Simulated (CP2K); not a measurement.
# Core excitations of 2-formylthiophene

Aim: the absorption lines of gas-phase 2-formylthiophene (C K edge), atom by atom, and how they depend on functional, basis and the core-level correction.

Method: linear-response TDDFT with core-valence separation, all-electron GAPW, in CP2K 2026.2.

## Step 1: Set-up

Bond lengths: O1–C2 1.229 Å, C2–C3 1.447 Å, C3–C4 1.381 Å, C4–C5 1.426 Å, C5–C6 1.377 Å, C3–S7 1.710 Å, C6–S7 1.710 Å, C2–H8 1.104 Å, C4–H9 1.084 Å, C5–H10 1.083 Å, C6–H11 1.082 Å. Angles: O1–C2–C3 126.6°, O1–C2–H8 119.0°, C3–C2–H8 114.4°, C2–C3–C4 127.9°, C2–C3–S7 120.4°, C4–C3–S7 111.7°, C3–C4–C5 112.2°, C3–C4–H9 123.8°, C5–C4–H9 124.0°, C4–C5–C6 111.9°, C4–C5–H10 124.7°, C6–C5–H10 123.3°, C5–C6–S7 112.0°, C5–C6–H11 127.9°.

## Step 2: Relaxing the start structure

The start structure is a rough guess, built from the bonding pattern.

Contents of run.inp:

```
&GLOBAL
  PROJECT mol
  RUN_TYPE GEO_OPT
  PRINT_LEVEL LOW
  PREFERRED_DIAG_LIBRARY SCALAPACK
&END GLOBAL
&MOTION
  &GEO_OPT
    OPTIMIZER BFGS
    MAX_ITER 60
    MAX_FORCE 6.0E-4
    MAX_DR 6.0E-3
    RMS_DR 3.0E-3
  &END GEO_OPT
&END MOTION
&FORCE_EVAL
  &DFT
    BASIS_SET_FILE_NAME BASIS_MOLOPT_UZH
    POTENTIAL_FILE_NAME POTENTIAL_UZH
    CHARGE 0
    &MGRID
      CUTOFF 320
      REL_CUTOFF 40
    &END MGRID
    &SCF
      EPS_SCF 1.0E-6
      MAX_SCF 60
    &END SCF
    &XC
      &XC_FUNCTIONAL PBE
      &END XC_FUNCTIONAL
    &END XC
  &END DFT
  &SUBSYS
    &CELL
      ABC 13 13 13
      PERIODIC XYZ
    &END CELL
    &TOPOLOGY
      &CENTER_COORDINATES
      &END CENTER_COORDINATES
    &END TOPOLOGY
    &COORD
      O     2.875400    1.019500    0.557400
      C     2.141300    0.157300    0.079900
      C     0.694400    0.156200    0.084500
      C    -0.155000   -0.796900   -0.443100
      C    -1.528000   -0.461300   -0.251400
      C    -1.677200    0.734400    0.414900
      S    -0.170300    1.443500    0.804300
      H     2.596100   -0.721000   -0.410700
      H     0.184600   -1.695500   -0.944700
      H    -2.363500   -1.065300   -0.584700
      H    -2.597800    1.229200    0.693600
    &END COORD
    &KIND O
      BASIS_SET TZV2P-MOLOPT-PBE-GTH-q6
      POTENTIAL GTH-PBE-q6
    &END KIND
    &KIND C
      BASIS_SET TZV2P-MOLOPT-PBE-GTH-q4
      POTENTIAL GTH-PBE-q4
    &END KIND
    &KIND S
      BASIS_SET TZV2P-MOLOPT-PBE-GTH-q6
      POTENTIAL GTH-PBE-q6
    &END KIND
    &KIND H
      BASIS_SET TZV2P-MOLOPT-PBE-GTH-q1
      POTENTIAL GTH-PBE-q1
    &END KIND
  &END SUBSYS
&END FORCE_EVAL
```

Started as:

```bash
> OMP_NUM_THREADS=2 cp2k.psmp -i run.inp -o run.out
```

Numbers of over 12 decimals in the logs are rounded to 6 here.

Log:

```text
 [... set-up and first SCF ...]
    19 DIIS/Diag.  0.84E-06    1.5     0.00000064       -57.0206540959 -1.55E-12
  *** SCF run converged in    19 steps ***
  Electronic density on regular grids:        -35.9999999990        0.0000000010
  Core density on regular grids:               35.9999999973       -0.0000000027
  Total charge density on r-space grids:       -0.0000000017
  Total charge density g-space grids:          -0.0000000017
  Overlap energy of the core charge distribution:               2.50934e-06
[...]
Total charge density on r-space grids:        0.0000000555
  Total charge density g-space grids:           0.0000000555
  Overlap energy of the core charge distribution:               2.2105e-06
  Self energy of the core charge distribution:               -137.998399
  Core Hamiltonian energy:                                     39.901904
  Hartree energy:                                              56.880523
  Exchange-correlation energy:                                -15.805944
  Total energy:                                               -57.021914
 ENERGY| Total FORCE_EVAL ( QS ) energy [hartree]            -57.021914
```

The job ended after 4.7 min (2 threads of Arm Neoverse V1, shared host; peak memory 1.2 GiB; 7.9 min of CPU time).

The optimisation converged. Bond lengths (Å): O1–C2 1.231, C2–C3 1.455, C3–C4 1.390, C3–S7 1.733, C4–C5 1.413, C5–C6 1.383, C6–S7 1.712, C–H 1.087 to 1.118.

## Step 3: C K edge, PBEh(45%), aug-cc-pVDZ

One atom of each bonding pattern is excited: C2 (bonded to C, O and H), C3 (bonded to 2 C and S), C4 (bonded to 2 C and H), C5 (bonded to 2 C and H) and C6 (bonded to C, S and H).

Contents of run.inp:

```
&GLOBAL
  PROJECT mol
  RUN_TYPE ENERGY
  PRINT_LEVEL LOW
  PREFERRED_DIAG_LIBRARY SCALAPACK
&END GLOBAL
&FORCE_EVAL
  &DFT
    BASIS_SET_FILE_NAME EMSL_BASIS_SETS
    POTENTIAL_FILE_NAME POTENTIAL
    AUTO_BASIS RI_XAS MEDIUM
    CHARGE 0
    &MGRID
      CUTOFF 300
      REL_CUTOFF 50
      NGRIDS 5
    &END MGRID
    &QS
      METHOD GAPW
    &END QS
    &POISSON
      PERIODIC NONE
      PSOLVER WAVELET
    &END POISSON
    &SCF
      SCF_GUESS ATOMIC
      EPS_SCF 1.0E-07
      MAX_SCF 60
    &END SCF
    &XC
      &XC_FUNCTIONAL
        &HYB_GGA_XC_PBEH
          _BETA 0.45
        &END HYB_GGA_XC_PBEH
      &END XC_FUNCTIONAL
      &HF
        FRACTION 0.45
        &MEMORY
          MAX_MEMORY 4800
        &END MEMORY
      &END HF
    &END XC
    &XAS_TDP
      &DONOR_STATES
        DEFINE_EXCITED BY_INDEX
        ATOM_LIST 2 3 4 5 6
        STATE_TYPES 1s 1s 1s 1s 1s
        N_SEARCH 11
        LOCALIZE
      &END DONOR_STATES
      TAMM_DANCOFF T
      N_EXCITED 30
      GRID C 150 200
      &KERNEL
        RI_REGION 3
        &XC_FUNCTIONAL
          &HYB_GGA_XC_PBEH
            _BETA 0.45
          &END HYB_GGA_XC_PBEH
        &END XC_FUNCTIONAL
        &EXACT_EXCHANGE
          FRACTION 0.45
        &END EXACT_EXCHANGE
      &END KERNEL
    &END XAS_TDP
    &LOCALIZE
    &END LOCALIZE
  &END DFT
  &SUBSYS
    &CELL
      ABC 14 14 14
      PERIODIC NONE
    &END CELL
    &TOPOLOGY
      &CENTER_COORDINATES
      &END CENTER_COORDINATES
    &END TOPOLOGY
    &COORD
      O     2.868112    1.047159    0.556888
      C     2.150984    0.165534    0.083989
      C     0.696489    0.170204    0.098831
      C    -0.152006   -0.792734   -0.434070
      C    -1.518285   -0.476189   -0.257932
      C    -1.687797    0.725269    0.406032
      S    -0.201052    1.467576    0.816464
      H     2.595412   -0.732291   -0.411750
      H     0.217948   -1.688250   -0.930778
      H    -2.345491   -1.093448   -0.600798
      H    -2.624315    1.207172    0.673124
    &END COORD
    &KIND O
      BASIS_SET aug-cc-pVDZ
      POTENTIAL ALL
    &END KIND
    &KIND C
      BASIS_SET aug-cc-pVDZ
      POTENTIAL ALL
    &END KIND
    &KIND S
      BASIS_SET aug-cc-pVDZ
      POTENTIAL ALL
    &END KIND
    &KIND H
      BASIS_SET aug-cc-pVDZ
      POTENTIAL ALL
    &END KIND
  &END SUBSYS
&END FORCE_EVAL
```

Log:

```text
[banner, memory and clock lines left out]
 [... set-up lines ...]
 [... banner ...]
 TOTAL NUMBERS AND MAXIMUM NUMBERS
  Total number of            - Atomic kinds:                                   4
                             - Atoms:                                         11
                             - Shell sets:                                    76
                             - Shells:                                        85
                             - Primitive Cartesian functions:                154
                             - Cartesian basis functions:                    215
                             - Spherical basis functions:                    201
  Maximum angular momentum of the orbital basis functions:                     2
 SCF PARAMETERS         Density guess:                                    ATOMIC
                        max_scf:                                              60
                        max_scf_history:                                       0
                        max_diis:                                              4
                        eps_scf:                                        1.00E-07
                        eps_scf_history:                                0.00E+00
                        eps_diis:                                       1.00E-01
                        eps_eigval:                                     1.00E-05
                        level_shift [a.u.]:                             0.000000
                        Mixing method:                           DIRECT_P_MIXING
                        No outer SCF
 Extrapolation method: initial_guess
 Number of electrons:                                                         58
 Number of occupied orbitals:                                                 29
 Number of molecular orbitals:                                                29
 Number of orbital functions:                                                201
 Number of independent orbital functions:                                    201
 SCF WAVEFUNCTION OPTIMIZATION
  Step     Update method      Time    Convergence         Total energy    Change
     1 P_Mix/Diag. 0.40E+00   22.9     1.59889341      -668.0019786514 -6.68E+02
     2 P_Mix/Diag. 0.40E+00    4.1     0.94818330      -666.9520895591  1.05E+00
     3 P_Mix/Diag. 0.40E+00    4.1     0.55776231      -666.4703137370  4.82E-01
     4 P_Mix/Diag. 0.40E+00    4.1     0.32467605      -666.2363320385  2.34E-01
     5 P_Mix/Diag. 0.40E+00    4.0     0.18882087      -666.1164040559  1.20E-01
     6 P_Mix/Diag. 0.40E+00    4.0     0.10936465      -666.0520643605  6.43E-02
     7 P_Mix/Diag. 0.40E+00    4.1     0.06307017      -666.0163105626  3.58E-02
     8 DIIS/Diag.  0.18E-02    4.1     0.06005453      -665.9959323707  2.04E-02
     9 DIIS/Diag.  0.33E-03    4.1     0.00124653      -665.9670370403  2.89E-02
    10 DIIS/Diag.  0.72E-03    4.1     0.00179670      -665.9670341151  2.93E-06
    11 DIIS/Diag.  0.13E-03    4.1     0.00043895      -665.9670378990 -3.78E-06
    12 DIIS/Diag.  0.24E-04    4.1     0.00005348      -665.9670379885 -8.95E-08
    13 DIIS/Diag.  0.17E-04    4.2     0.00000811      -665.9670379897 -1.20E-09
    14 DIIS/Diag.  0.12E-04    4.1     0.00000667      -665.9670379899 -1.50E-10
    15 DIIS/Diag.  0.16E-05    4.1     0.00000367      -665.9670379899 -7.49E-11
    16 DIIS/Diag.  0.49E-06    4.1     0.00000119      -665.9670379899 -6.82E-12
    17 DIIS/Diag.  0.45E-06    4.1     0.00000043      -665.9670379899 -6.82E-13
    18 DIIS/Diag.  0.15E-06    4.1     0.00000026      -665.9670379899 -1.14E-13
    19 DIIS/Diag.  0.11E-06    4.1     0.00000013      -665.9670379899  5.68E-13
    20 DIIS/Diag.  0.97E-07    4.0     0.00000007      -665.9670379899 -2.27E-13
  *** SCF run converged in    20 steps ***
  Electronic density on regular grids:        -39.9267816000       18.0732184000
  Core density on regular grids:               58.0000000000       -0.0000000000
  Hard and soft densities (Lebedev):         -256.9565229475     -238.8833044663
  Total Rho_soft + Rho1_hard - Rho1_soft      -58.0000000812
  Total charge density (r-space):              -0.0000000812
  Total Rho_soft + Rho0_soft (g-space):         0.0000000202
  Overlap energy of the core charge distribution:               8.65348e-06
  Self energy of the core charge distribution:               -396.059241
  Core Hamiltonian energy:                                   -269.806086
  Hartree energy:                                             128.641214
  Exchange-correlation energy:                                -11.319682
  Hartree-Fock Exchange energy:                               -27.239343
  GAPW| Exc from hard and soft atomic rho1:                   -23.887167
  GAPW| local Eh = 1 center integrals:                        -66.296742
  Total energy:                                              -665.967038
  !===========================================================================!
  !                              XAS TDP                                      !
  !    Starting TDDFPT driven X-rays absorption spectroscopy calculations     !
  !===========================================================================!
  # Create and initialize the XAS_TDP environment
 LOCALIZE| The spread relative to a set of orbitals is computed
[...]
[... set-up lines ...]
  XAS_TDP| Exact Exchange Kernel: Yes
  EXACT_EXCHANGE| Scale: 0.450
  EXACT_EXCHANGE| Potential : Coulomb
  EXACT_EXCHANGE| EPS_SCREENING: 1.0E-08
  XAS_TDP| Overlap matrix occupation:  1.00
  # Localizing core orbitals for better identification
    Spread Functional     sum_in -w_i ln(|z_in|^2)    sum_in w_i(1-|z_in|^2)
                          sum_in w_i(1-|z_in|^2)/n
    Initial Spread (Berry) :                 1.5961944019        1.5929791376
                                             0.1448162852
    Localization by iterative Jacobi rotation
    Localization  for spin   1 converged in   1775 iterations
    Spread Functional     sum_in -w_i ln(|z_in|^2)    sum_in w_i(1-|z_in|^2)
                          sum_in w_i(1-|z_in|^2)/n
    Total Spread (Berry) :                   1.3525066472        1.3505311090
                                             0.1227755554
  # Diagonalize localized MOs wrt the KS matrix in the subspace of each excited
    atom for better donor state identification.
  # Assign the relevant subset of the   11  lowest energy MOs to excited atoms
                    Associated    Associated        Distance to   MO spread (Ang^2)
  Spin  MO index    atom index     atom kind    MO center (Ang)   -w_i ln(|z_ij|^2)
     1         3             2             C          7.848E-05           2.755E-02
     1         4             6             C          2.976E-05           2.756E-02
     1         5             3             C          2.653E-05           2.757E-02
     1         6             4             C          1.589E-05           2.757E-02
     1         7             5             C          1.650E-05           2.757E-02
  # Integrating the xc kernel on the atomic grids ...
      Excited atom, natoms in RI_REGION:
                 2                    7
                 3                    9
                 4                    9
                 5                    8
                 6                    7
  # Computing the RI 3-center Coulomb integrals ...
  # Computing the RI 3-center Exchange integrals for batch    1(/   3) of 2 atoms of kind: C
  # Start of calculations for donor state of type 1s for atom   4 of kind C
    The following localized MO(s) have been associated with the donor state(s)
    based on the overlap with the components of a minimal STO basis:
                                             Spin   MO index     overlap(sum)
                                                1          6          0.97503
    The next best overlap for spin 1 is 0.00000 for MO with index    1
    Mulliken population analysis retricted to the associated MO(s) yields:
                                                  Spin  MO index     charge
                                                     1         6      0.973
    Calculations done:
    First singlet XAS excitation energy (eV):                281.019990
  # Start of calculations for donor state of type 1s for atom   5 of kind C
    The following localized MO(s) have been associated with the donor state(s)
    based on the overlap with the components of a minimal STO basis:
                                             Spin   MO index     overlap(sum)
                                                1          7          0.98027
    The next best overlap for spin 1 is 0.00000 for MO with index    1
    Mulliken population analysis retricted to the associated MO(s) yields:
                                                  Spin  MO index     charge
                                                     1         7      0.979
    Calculations done:
    First singlet XAS excitation energy (eV):                281.787250
  # Computing the RI 3-center Exchange integrals for batch    2(/   3) of 1 atoms of kind: C
  # Start of calculations for donor state of type 1s for atom   6 of kind C
    The following localized MO(s) have been associated with the donor state(s)
    based on the overlap with the components of a minimal STO basis:
                                             Spin   MO index     overlap(sum)
                                                1          4          0.98305
    The next best overlap for spin 1 is 0.00000 for MO with index    1
    Mulliken population analysis retricted to the associated MO(s) yields:
                                                  Spin  MO index     charge
                                                     1         4      0.982
    Calculations done:
    First singlet XAS excitation energy (eV):                281.426973
  # Computing the RI 3-center Exchange integrals for batch    3(/   3) of 2 atoms of kind: C
  # Start of calculations for donor state of type 1s for atom   2 of kind C
    The following localized MO(s) have been associated with the donor state(s)
    based on the overlap with the components of a minimal STO basis:
                                             Spin   MO index     overlap(sum)
                                                1          3          0.99346
    The next best overlap for spin 1 is 0.00000 for MO with index    1
    Mulliken population analysis retricted to the associated MO(s) yields:
                                                  Spin  MO index     charge
                                                     1         3      0.993
    Calculations done:
    First singlet XAS excitation energy (eV):                281.655005
  # Start of calculations for donor state of type 1s for atom   3 of kind C
    The following localized MO(s) have been associated with the donor state(s)
    based on the overlap with the components of a minimal STO basis:
                                             Spin   MO index     overlap(sum)
                                                1          5          0.98251
    The next best overlap for spin 1 is 0.00000 for MO with index    1
    Mulliken population analysis retricted to the associated MO(s) yields:
                                                  Spin  MO index     charge
                                                     1         5      0.981
    Calculations done:
    First singlet XAS excitation energy (eV):                281.627201
  !===========================================================================!
  !     End of TDDFPT driven X-rays absorption spectroscopy calculations      !
  !===========================================================================!
 ENERGY| Total FORCE_EVAL ( QS ) energy [hartree]           -665.967038
```

Run time: 2.1 min. Hardware: 2 threads; peak memory 2.5 GiB.

201 basis functions. The leading line of an atom is its first one with 35 % of the strongest within 2.5 eV of its lowest line over the strength cut. The first lines with a strength over 0.0015, states within 0.01 eV together:

| atom | energy (eV) | states | strength, one atom |
| --- | --- | --- | --- |
| C2 (bonded to C, O and H) | 281.65 | 1 | 0.0605 |
|  | 286.40 | 1 | 0.0096 |
|  | 286.65 | 1 | 0.0155 |
|  | 287.96 | 1 | 0.0033 |
|  | 288.45 | 1 | 0.0040 |
|  | 288.54 | 1 | 0.0061 |
|  | 289.16 | 1 | 0.0038 |
| C3 (bonded to 2 C and S) | 281.63 | 1 | 0.0283 |
|  | 284.34 | 2 | 0.0638 |
|  | 286.84 | 1 | 0.0021 |
|  | 286.95 | 1 | 0.0018 |
|  | 287.23 | 2 | 0.0020 |
|  | 287.73 | 1 | 0.0058 |
|  | 288.28 | 2 | 0.0022 |
| C4 (bonded to 2 C and H) | 281.02 | 1 | 0.0465 |
|  | 284.34 | 1 | 0.0093 |
|  | 284.81 | 1 | 0.0114 |
|  | 285.72 | 1 | 0.0040 |
|  | 285.84 | 1 | 0.0015 |
|  | 286.10 | 1 | 0.0020 |
|  | 286.60 | 1 | 0.0025 |
| C5 (bonded to 2 C and H) | 281.79 | 1 | 0.0340 |
|  | 282.90 | 1 | 0.0216 |
|  | 284.55 | 1 | 0.0111 |
|  | 285.34 | 1 | 0.0055 |
|  | 285.87 | 1 | 0.0047 |
|  | 285.95 | 1 | 0.0017 |
|  | 286.23 | 1 | 0.0018 |
| C6 (bonded to C, S and H) | 281.43 | 1 | 0.0503 |
|  | 284.91 | 1 | 0.0286 |
|  | 285.21 | 1 | 0.0043 |
|  | 285.37 | 1 | 0.0182 |
|  | 286.34 | 1 | 0.0028 |
|  | 286.41 | 1 | 0.0045 |
|  | 287.47 | 1 | 0.0017 |

On this uncorrected scale the thresholds (GW2X ionisation energy less its shift, from the run below) lie at C2 288.7, C3 287.3, C4 287.0, C5 286.7 and C6 287.5 eV; lines above them are discretised continuum.

Broadened with Gaussians of full width 0.5 eV, alike atoms added (oscillator strength per eV; rows of zeros left out):

| E (eV) | sum | C2 | C3 | C4 |
| --- | --- | --- | --- | --- |
| 280.50 | 0.004 | 0.000 | 0.000 | 0.004 |
| 280.75 | 0.040 | 0.000 | 0.000 | 0.039 |
| 281.00 | 0.101 | 0.001 | 0.001 | 0.086 |
| 281.25 | 0.148 | 0.019 | 0.011 | 0.049 |
| 281.50 | 0.252 | 0.087 | 0.044 | 0.007 |
| 281.75 | 0.240 | 0.102 | 0.045 | 0.000 |
| 282.00 | 0.083 | 0.031 | 0.012 | 0.000 |
| 282.25 | 0.010 | 0.002 | 0.001 | 0.000 |
| 282.50 | 0.007 | 0.000 | 0.000 | 0.000 |
| 282.75 | 0.031 | 0.000 | 0.000 | 0.000 |
| 283.00 | 0.036 | 0.000 | 0.000 | 0.000 |
| 283.25 | 0.011 | 0.000 | 0.000 | 0.000 |
| 283.50 | 0.001 | 0.000 | 0.000 | 0.000 |
| 283.75 | 0.003 | 0.000 | 0.003 | 0.000 |
| 284.00 | 0.039 | 0.000 | 0.034 | 0.005 |
| 284.25 | 0.134 | 0.000 | 0.109 | 0.016 |
| 284.50 | 0.139 | 0.000 | 0.090 | 0.021 |
| 284.75 | 0.097 | 0.000 | 0.019 | 0.023 |
| 285.00 | 0.082 | 0.000 | 0.001 | 0.014 |
| 285.25 | 0.066 | 0.000 | 0.000 | 0.003 |
| 285.50 | 0.052 | 0.000 | 0.003 | 0.006 |
| 285.75 | 0.036 | 0.000 | 0.004 | 0.012 |
| 286.00 | 0.032 | 0.003 | 0.003 | 0.009 |
| 286.25 | 0.046 | 0.019 | 0.003 | 0.005 |
| 286.50 | 0.072 | 0.039 | 0.003 | 0.010 |
| 286.75 | 0.068 | 0.031 | 0.007 | 0.017 |
| 287.00 | 0.036 | 0.008 | 0.009 | 0.011 |
| 287.25 | 0.026 | 0.001 | 0.007 | 0.006 |
| 287.50 | 0.044 | 0.003 | 0.008 | 0.016 |
| 287.75 | 0.058 | 0.008 | 0.011 | 0.022 |
| 288.00 | 0.055 | 0.010 | 0.007 | 0.011 |
| 288.25 | 0.059 | 0.013 | 0.007 | 0.007 |
| 288.50 | 0.059 | 0.020 | 0.007 | 0.010 |
| 288.75 | 0.046 | 0.012 | 0.006 | 0.014 |
| 289.00 | 0.041 | 0.007 | 0.009 | 0.011 |
| 289.25 | 0.045 | 0.008 | 0.019 | 0.007 |
| 289.50 | 0.041 | 0.010 | 0.018 | 0.004 |
| 289.75 | 0.038 | 0.018 | 0.007 | 0.002 |
| 290.00 | 0.051 | 0.015 | 0.007 | 0.003 |
| 290.25 | 0.065 | 0.015 | 0.011 | 0.010 |
| 290.50 | 0.057 | 0.017 | 0.009 | 0.014 |

[end of part 1 of 3]

[Banner, clock and machine lines of the logs are left out without a mark of their own.]

[Logs are printed without paths, hosts, clocks, repeated set-up lines and the standing remarks that a program may print on its own settings, such as how far it seeks lower states.]

[Hosts, paths, dates, database ids (printed as entryN), source tags and the programs' standing remarks are cut or masked in the printed files.]
